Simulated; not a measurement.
# Scatterers in a linear Cd chain, part 3 of 5

Aim: how strongly do single defects scatter electrons in this chain?

DFT PBE, plane waves, PAW; relaxation of a chain's period (the session's first sound run).

So far, conductance of the junction (G₀): step 4 (transmission, 12 atoms, defect one atom moved sideways, not …) 8.6e-9.

**5. Relaxing the junction, 13 atoms, defect H placed at the side, bridge site**

This step: DFT PBE, plane waves, PAW; relaxation of a junction in a chain, ends held.

System of this step: linear Cd chain, H placed at the side, bridge site. The cell holds 13 atoms: 12 Cd and 1 H. Its edges and angles: a = 7.500 Å, b = 7.500 Å, c = 39.098 Å, α = 90.0°, β = 90.0°, γ = 90.0°. Regions: held atoms, 7 atoms (7 Cd); free atoms, 6 atoms (5 Cd and 1 H). Vacuum lies along a and b. The structure's axis is c.

6 atoms at the defect are free to relax, while 7 stay where the perfect chain has them, so that the ends still repeat as a lead.

File input.yaml:

```yaml
crystal:
  lattice:
    - [7.5, 0.0, 0.0]
    - [0.0, 7.5, 0.0]
    - [0.0, 0.0, 39.0981535824]
  atoms:
    - { symbol: Cd, position: [0.5, 0.5, 0.0] }
    - { symbol: Cd, position: [0.5, 0.5, 0.083333333] }
    - { symbol: Cd, position: [0.5, 0.5, 0.166666667] }
    - { symbol: Cd, position: [0.5, 0.5, 0.25] }
    - { symbol: Cd, position: [0.5, 0.5, 0.333333333] }
    - { symbol: Cd, position: [0.5, 0.5, 0.416666667] }
    - { symbol: Cd, position: [0.5, 0.5, 0.5] }
    - { symbol: Cd, position: [0.5, 0.5, 0.583333333] }
    - { symbol: Cd, position: [0.5, 0.5, 0.666666667] }
    - { symbol: Cd, position: [0.5, 0.5, 0.75] }
    - { symbol: Cd, position: [0.5, 0.5, 0.833333333] }
    - { symbol: Cd, position: [0.5, 0.5, 0.916666667] }
    - { symbol: H, position: [0.5, 0.639079489, 0.534252257] }
kpoints:
  mp_grid: { grid: [1, 1, 2] }
scf:
  occupations: { method: fermi_dirac, width: 0.05 }
hamiltonian:
  xc: pbe
relax:
  constraints: [{ sites: [0, 1, 2, 3, 9, 10, 11] }]
  f_tol: 0.03
  max_steps: 40
```

Started as:

```sh
$ dft run input.yaml --threads 4 --pin off --max-ram 8192MiB --backend cpu --events-out ev --progress --plain --runs-dir out
```

Numbers of over 12 decimals in the logs are rounded to 6 here.

What it wrote:

```text
[...]
Crystal: 13 atoms, lattice volume = 2199.271 Å³
Basis set: ecut = 420 eV, 43083 PW (Γ), exchange–correlation on 108×108×540 points (8 copies of the dense FFT grid, shifted against one another)
Bands: 145, of which v1, the nominal top of the filled ones, is band 121 counted from 1 (120 counted from 0)
Symmetry: 2 space group operations
[...]
k-points: 2
[...]
SCF iter   1: F=—  HF=-99060.454993 eV  |F-HF|=—  |Δ(HF+E_count)|=         —  Δρ=8.00e-4  dr2=1.20e-1  ethr=1.77e-3  ⟨swp⟩=10.0  Hψ=1259  notcnv=0  defer=2
[...]
SCF iter   9: F=-99060.455678 eV  HF=-99060.455684 eV  |F-HF|=5.11e-6  |Δ(HF+E_count)|=   5.08e-6  Δρ=1.08e-5  dr2=7.90e-6  ethr=9.34e-9  ⟨swp⟩=4.5  Hψ=809  notcnv=0
SCF 1 converged in 9 iterations: F = -99060.455678 eV  dr2 = 7.90e-6
[...]
relax step   1: F+E_penalty+E_count = -99060.45567850 eV  Δ(F+E_penalty+E_count) = +0.000e0 eV  max|allowed force component| = 1.648e0 eV/Å  Δτ_max = 0.0000 Å  (9 SCF iters, dr2 threshold 2.25e-5 eV, accepted)
[...]
SCF iter   7: F=-99060.706964 eV  HF=-99060.706977 eV  |F-HF|=1.34e-5  |Δ(HF+E_count)|=   6.02e-6  Δρ=1.90e-5  dr2=2.08e-5  ethr=4.15e-8  ⟨swp⟩=2.5  Hψ=949  notcnv=0
SCF 2 converged in 7 iterations: F = -99060.706964 eV  dr2 = 2.08e-5
relax step   2: F+E_penalty+E_count = -99060.70696400 eV  Δ(F+E_penalty+E_count) = -2.513e-1 eV  max|allowed force component| = 7.011e-1 eV/Å  Δτ_max = 0.1947 Å  (7 SCF iters, dr2 threshold 1.00e-4 eV, accepted)
SCF iter   1: F=—  HF=-99060.881502 eV  |F-HF|=—  |Δ(HF+E_count)|=         —  Δρ=1.29e-3  dr2=7.68e-2  ethr=2.21e-4  ⟨swp⟩=7.5  Hψ=816  notcnv=0  defer=9
[...]
SCF iter   7: F=-99060.866565 eV  HF=-99060.866567 eV  |F-HF|=1.53e-6  |Δ(HF+E_count)|=   4.04e-6  Δρ=1.06e-5  dr2=4.67e-6  ethr=1.27e-8  ⟨swp⟩=4.5  Hψ=806  notcnv=0
SCF 3 converged in 7 iterations: F = -99060.866565 eV  dr2 = 4.67e-6
relax step   3: F+E_penalty+E_count = -99060.86656543 eV  Δ(F+E_penalty+E_count) = -1.596e-1 eV  max|allowed force component| = 3.769e-1 eV/Å  Δτ_max = 0.1949 Å  (7 SCF iters, dr2 threshold 3.07e-5 eV, accepted)
[...]
relax step   4: F+E_penalty+E_count = -99060.96907965 eV  Δ(F+E_penalty+E_count) = -1.025e-1 eV  max|allowed force component| = 2.528e-1 eV/Å  Δτ_max = 0.1949 Å  (6 SCF iters, dr2 threshold 2.57e-5 eV, accepted)
[...]
relax step   5: F+E_penalty+E_count = -99061.01999310 eV  Δ(F+E_penalty+E_count) = -5.091e-2 eV  max|allowed force component| = 1.102e-1 eV/Å  Δτ_max = 0.2000 Å  (6 SCF iters, dr2 threshold 1.85e-5 eV, accepted)
[...]
relax step   6: F+E_penalty+E_count = -99061.03195624 eV  Δ(F+E_penalty+E_count) = -1.196e-2 eV  max|allowed force component| = 4.115e-2 eV/Å  Δτ_max = 0.1877 Å  (7 SCF iters, dr2 threshold 2.30e-6 eV, accepted)
[...]
relax step   7: F+E_penalty+E_count = -99061.03293869 eV  Δ(F+E_penalty+E_count) = -9.824e-4 eV  max|allowed force component| = 1.734e-2 eV/Å  Δτ_max = 0.0485 Å  (7 SCF iters, accepted)
[...]
relax step   8: F+E_penalty+E_count = -99061.03330475 eV  Δ(F+E_penalty+E_count) = -3.661e-4 eV  max|allowed force component| = 9.978e-3 eV/Å  Δτ_max = 0.0335 Å  (6 SCF iters, accepted)
[...]
relax step   9: F+E_penalty+E_count = -99061.03365341 eV  Δ(F+E_penalty+E_count) = -3.487e-4 eV  max|allowed force component| = 7.076e-3 eV/Å  Δτ_max = 0.0567 Å  (7 SCF iters, accepted)
SCF iter   1: F=—  HF=-99061.034687 eV  |F-HF|=—  |Δ(HF+E_count)|=         —  Δρ=2.83e-4  dr2=1.93e-3  ethr=9.43e-6  ⟨swp⟩=4.5  Hψ=579  notcnv=0  defer=21
[...]
SCF iter   6: F=-99061.033819 eV  HF=-99061.033819 eV  |F-HF|=1.82e-8  |Δ(HF+E_count)|=   3.71e-7  Δρ=1.14e-6  dr2=4.36e-8  ethr=4.15e-11  ⟨swp⟩=3.0  Hψ=1070  notcnv=0
SCF 10 converged in 6 iterations: F = -99061.033819 eV  dr2 = 4.36e-8
relax step  10: F+E_penalty+E_count = -99061.03381917 eV  Δ(F+E_penalty+E_count) = -1.658e-4 eV  max|allowed force component| = 4.664e-3 eV/Å  Δτ_max = 0.0383 Å  (6 SCF iters, accepted)
SCF converged after 6 iterations
Free energy (F): -99061.033819 eV
[...]
Internal energy: -99061.008735 eV  (E = F + TS)
E sigma→0 (E₀):  -99061.021277 eV
Entropy (-TS):   -0.025084 eV (-1.930 meV/atom)
Fermi energy:    -0.977459 eV
[...]
--- Forces (eV/Å), atoms counted from 1 ---
  atom   1  Cd     0.00000000    -0.00000906    -0.00147899
  atom   2  Cd     0.00000000     0.00003051     0.00741489
  atom   3  Cd     0.00000000    -0.00069369     0.02053036
  atom   4  Cd     0.00000000     0.00446892    -0.04218992
  atom   5  Cd     0.00000000    -0.00203647     0.00170339
  atom   6  Cd     0.00000000    -0.00220521    -0.00273691
  atom   7  Cd     0.00000000    -0.00049466     0.00237492
  atom   8  Cd     0.00000000    -0.00206420     0.00285229
  atom   9  Cd     0.00000000    -0.00168862     0.00466405
  atom  10  Cd     0.00000000     0.00385345     0.04790143
  atom  11  Cd     0.00000000    -0.00058861    -0.02632574
  atom  12  Cd     0.00000000     0.00002173    -0.01095154
  atom  13  H      0.00000000     0.00134347    -0.00377021
  max |Σ_I F_I| component: 6.25e-5 eV/Å
--- Relaxed structure (10 steps of the walk, 10 accepted, 0 SCFs on fresh bases) ---
  F+E_penalty+E_count = -99061.03381917 eV   max|allowed force component| = 4.664e-3 eV/Å
  atoms:
    - { symbol: Cd, position: [0.5, 0.5, 0.0] }
    - { symbol: Cd, position: [0.5, 0.5, 0.083333333] }
    - { symbol: Cd, position: [0.5, 0.5, 0.166666667] }
    - { symbol: Cd, position: [0.5, 0.5, 0.25] }
    - { symbol: Cd, position: [0.5, 0.510553, 0.330930] }
    - { symbol: Cd, position: [0.5, 0.516357, 0.410665] }
    - { symbol: Cd, position: [0.5, 0.515976, 0.488692] }
    - { symbol: Cd, position: [0.5, 0.513949, 0.590645] }
    - { symbol: Cd, position: [0.5, 0.508765, 0.669457] }
    - { symbol: Cd, position: [0.5, 0.5, 0.75] }
    - { symbol: Cd, position: [0.5, 0.5, 0.833333] }
    - { symbol: Cd, position: [0.5, 0.5, 0.916666667] }
    - { symbol: H, position: [0.5, 0.514950, 0.539296] }
```

Elapsed: 84 s, on 4 threads of Arm Neoverse V1, shared host; peak memory 2.9 GiB.

Relaxation path:

| step | energy less that of the first step (eV) | largest force component (eV/Å) |
| --- | --- | --- |
| 1 | 0.0000 | 1.6485 |
| 2 | -0.2513 | 0.7011 |
| 3 | -0.4109 | 0.3769 |
| 4 | -0.5134 | 0.2528 |
| 5 | -0.5643 | 0.1102 |
| 6 | -0.5763 | 0.0412 |
| 7 | -0.5773 | 0.0173 |
| 8 | -0.5776 | 0.0100 |
| 9 | -0.5780 | 0.0071 |
| 10 | -0.5781 | 0.0047 |

The run keeps the 2 symmetry operations that it works with, so distortions that break them were not tested.

The atoms that moved most (Å):

| atom | dx | dy | dz | length |
| --- | --- | --- | --- | --- |
| H13 | 0.000 | -0.931 | 0.197 | 0.952 |
| Cd7 | 0.000 | 0.120 | -0.442 | 0.458 |
| Cd8 | 0.000 | 0.105 | 0.286 | 0.304 |
| Cd6 | 0.000 | 0.123 | -0.235 | 0.265 |
| Cd9 | 0.000 | 0.066 | 0.109 | 0.127 |
| Cd5 | 0.000 | 0.079 | -0.094 | 0.123 |

This step gave:

```yaml
energy_at_zero_smearing: -99061.0213 eV
```

The largest force component on a free atom ends at 0.005 eV/Å, under the limit of 0.03. H ends nearest to Cd at 1.98 Å and Cd at 2.01 Å. 1 atom of the wire itself, hydrogen apart, moved by over 0.45 Å, up to 0.46 Å.

**6. The open system, 13 atoms, defect H placed at the side, bridge site**

This step: DFT PBE, plane waves, PAW; transmission of a junction in a chain.

The transmission is computed for this geometry in the same way.

File input.yaml:

```yaml
crystal:
  lattice:
    - [7.5, 0.0, 0.0]
    - [0.0, 7.5, 0.0]
    - [0.0, 0.0, 39.0981535824]
  atoms:
    - { symbol: Cd, position: [0.5, 0.5, 0.0] }
    - { symbol: Cd, position: [0.5, 0.5, 0.083333333] }
    - { symbol: Cd, position: [0.5, 0.5, 0.166666667] }
    - { symbol: Cd, position: [0.5, 0.5, 0.25] }
    - { symbol: Cd, position: [0.5, 0.5105534908, 0.3309302511] }
    - { symbol: Cd, position: [0.5, 0.5163572676, 0.4106653448] }
    - { symbol: Cd, position: [0.5, 0.5159760415, 0.4886920883] }
    - { symbol: Cd, position: [0.5, 0.5139485755, 0.590645206] }
    - { symbol: Cd, position: [0.5, 0.5087654807, 0.6694568644] }
    - { symbol: Cd, position: [0.5, 0.5, 0.75] }
    - { symbol: Cd, position: [0.5, 0.5, 0.833333333] }
    - { symbol: Cd, position: [0.5, 0.5, 0.916666667] }
    - { symbol: H, position: [0.5, 0.5149498342, 0.539296034] }
kpoints:
  mp_grid: { grid: [1, 1, 4] }
scf:
  occupations: { method: fermi_dirac, width: 0.05 }
hamiltonian:
  xc: pbe
output:
  transmission:
    e_range: [-2, 2]
    de: 0.035
    kmesh: [1, 1]
    reduced_basis: true
    leads: [[11, 0]]
  dos: { projected: true, e_range: [-4, 3] }
  write_potential: true
  write_density: true
  volumetric_format: npy
```

What it wrote:

```text
[...]
Crystal: 13 atoms, lattice volume = 2199.271 Å³
Basis set: ecut = 420 eV, 43083 PW (Γ)
Bands: 145, of which v1, the nominal top of the filled ones, is band 121 counted from 1 (120 counted from 0)
Symmetry: 2 space group operations
[...]
k-points: 3 of 4 (time reversal used)
[...]
SCF iter   1: F=—  HF=-99061.020477 eV  |F-HF|=—  |Δ(HF+E_count)|=         —  Δρ=7.92e-4  dr2=1.13e-1  ethr=1.77e-3  ⟨swp⟩=9.3  Hψ=1843  notcnv=0
[...]
SCF iter  11: F=-99061.012248 eV  HF=-99061.012248 eV  |F-HF|=2.05e-8  |Δ(HF+E_count)|=   1.80e-8  Δρ=9.67e-7  dr2=3.25e-8  ethr=4.15e-11  ⟨swp⟩=14.3  Hψ=2098  notcnv=0
SCF 1 converged in 11 iterations: F = -99061.012248 eV  dr2 = 3.25e-8
[...]
transmission: 50 of 300 steps passed
transmission: 100 of 300 steps passed
[...]
transmission: 300 of 300 steps passed
[...]
Second SCF, for the conductance: iteration 1, dr2 4.519e-5 eV
Second SCF, for the conductance: iteration 2, dr2 7.679e-6 eV
Second SCF, for the conductance: iteration 3, dr2 7.165e-6 eV
Second SCF, for the conductance: iteration 4, dr2 1.622e-7 eV
Second SCF, for the conductance: iteration 5, dr2 2.592e-8 eV
transmission: 50 of 300 steps passed
transmission: 100 of 300 steps passed
[...]
transmission: 300 of 300 steps passed
SCF converged after 11 iterations
Free energy (F): -99061.012248 eV
[...]
Internal energy: -99060.965002 eV  (E = F + TS)
E sigma→0 (E₀):  -99060.988625 eV
Entropy (-TS):   -0.047246 eV (-3.634 meV/atom)
Fermi energy:    -0.968552 eV
[...]
--- Band table (eV) ---
  k-point 0: bands = [... 117 lower, -2.5459, -2.3739, -1.4678, -1.1076, 0.1491, 0.1492, 0.2247, 0.2784, ... 20 higher]
  k-point 1: bands = [... 117 lower, -2.7213, -2.1851, -1.6295, -0.9663, 0.0163, 0.1503, 0.1504, 0.2672, ... 20 higher]
  k-point 2: bands = [... 117 lower, -2.8919, -1.9809, -1.8331, -0.8471, -0.1250, 0.1517, 0.1518, 0.2584, ... 20 higher]
--- Transmission ---
  basis      : 497 plane waves across, 50 finite elements along
  points     : 1, standing for a mesh of 1 x 1
[...]
filled         : 61.0 meV under the level at which it is neutral
    channels       : 0.000000e0 a spin
[...]
slowest decay  : 0.0589 /Å at (0.0000, 0.0000)
  junction   : crystal 0 to crystal 0, 1.63 to 37.47 Å
    transmission   : 0.000000e0 a spin
[...]
conductance    : 3.1862e6 S/m² at 300 K (3.2040e6 on every other energy)
[...]
resistance     : 1.5418e5 Ω µm² beyond half of each lead's own
```

Wall time 2.2 min (4 threads); peak memory 5 GiB; 7.9 min of CPU time.

Numbers from this step:

```yaml
energy_at_zero_smearing: -99060.9886 eV
step_of_the_lead_s_hamiltonian: 5.2 meV
slowest_decay_in_the_lead_at_the_energy_nearest_the_fermi_level: 0.0589 Å⁻¹
conductance_of_the_junction: 2.31e-8 G₀
```

The transmission, one spin by energy, zero at the Fermi level:

energy (eV), transmission, one spin and a bar:
```
   -2.000       0.79 ###########
   -1.790       0.78 ###########
   -1.615       0.77 ###########
   -1.405       0.77 ###########
   -1.195       0.78 ###########
   -0.985       0.82 ###########
   -0.810       0.89 ############
   -0.600       1.00 ##############
   -0.565       1.00 ##############
   -0.390       0.00 
   -0.215       0.00 
   -0.005       0.00 
    0.205       0.00 
    0.415       0.00 
    0.590       0.07 #
    0.800       0.40 ######
    1.010       0.60 ########
    1.185       0.71 ##########
    1.395       1.68 #######################
    1.605       2.07 #############################
    1.815       2.16 ##############################
```

Open channels of the lead, one spin against energy, zero at the Fermi level:

energy (eV), open channels of the lead, one spin and a bar:
```
   -2.000       1.00 ##########
   -1.895       1.00 ##########
   -1.790       1.00 ##########
   -1.685       1.00 ##########
   -1.615       1.00 ##########
   -1.510       1.00 ##########
   -1.405       1.00 ##########
   -1.300       1.00 ##########
   -1.195       1.00 ##########
   -1.090       1.00 ##########
   -0.985       1.00 ##########
   -0.915       1.00 ##########
   -0.810       1.00 ##########
   -0.705       1.00 ##########
   -0.600       1.00 ##########
   -0.495       1.00 ##########
   -0.390       0.00 
   -0.285       0.00 
   -0.215       0.00 
   -0.110       0.00 
   -0.005       0.00 
    0.100       0.00 
    0.205       0.00 
    0.310       0.00 
    0.415       0.00 
    0.485       0.00 
    0.590       1.00 ##########
    0.695       1.00 ##########
    0.800       1.00 ##########
    0.905       1.00 ##########
    1.010       1.00 ##########
    1.115       1.00 ##########
    1.185       1.00 ##########
    1.290       3.00 ##############################
    1.395       3.00 ##############################
    1.500       3.00 ##############################
    1.605       3.00 ##############################
    1.710       3.00 ##############################
    1.815       3.00 ##############################
    1.885       3.00 ##############################
```

Projected DOS an atom over height of the atomic layer and energy from the Fermi level. Layers: Cd Cd Cd Cd Cd Cd Cd H Cd Cd Cd Cd Cd (hydrogen named only where alone); broadened by a Gaussian of 0.15 eV, since few k-points sample the long cell.

Ten even steps from '_' (0.00 states/eV) to '@' (2.26 states/eV), each cell a mean:
```
__________________________
__________________________
__________________________
__________________________
__________________________
__________........________
__________........________
__________________________
..............__..........
......__....____..........
::::..______..__..______..
......______..__..______..
____....____..__..____....
__......____..__..__..::..
::::__::..__..__..__..::__
..::....::__..__..__::....
....::..::__..__....--..::
::..--..::....__....::::::
----::::::::..__..::::--::
--==--==..--..__..--..====
**++++==::==..__..**++==**
======++@@@@..__..####==--
```
Columns: height of the atomic layer (Å) from 0 to 35.8 (not evenly spaced); rows upwards: energy from the Fermi level (eV) from -3.98 to 1.47.

The conductance is 2.3e-8 G₀, with 0 channels a spin open in the lead. The lead's Hamiltonian steps by 5.2 meV, which the program lets pass, though it counts in the error estimate. The largest term of the program's error estimate is 90 %.

(Continued in part 4 of 5.)

[Logs are printed without paths, hosts, clocks, repeated set-up lines and the standing remarks that a program may print on its own settings, such as how far it seeks lower states.]

[Hosts, paths, dates, database ids (printed as entryN), source tags and the programs' standing remarks are cut or masked in the printed files.]
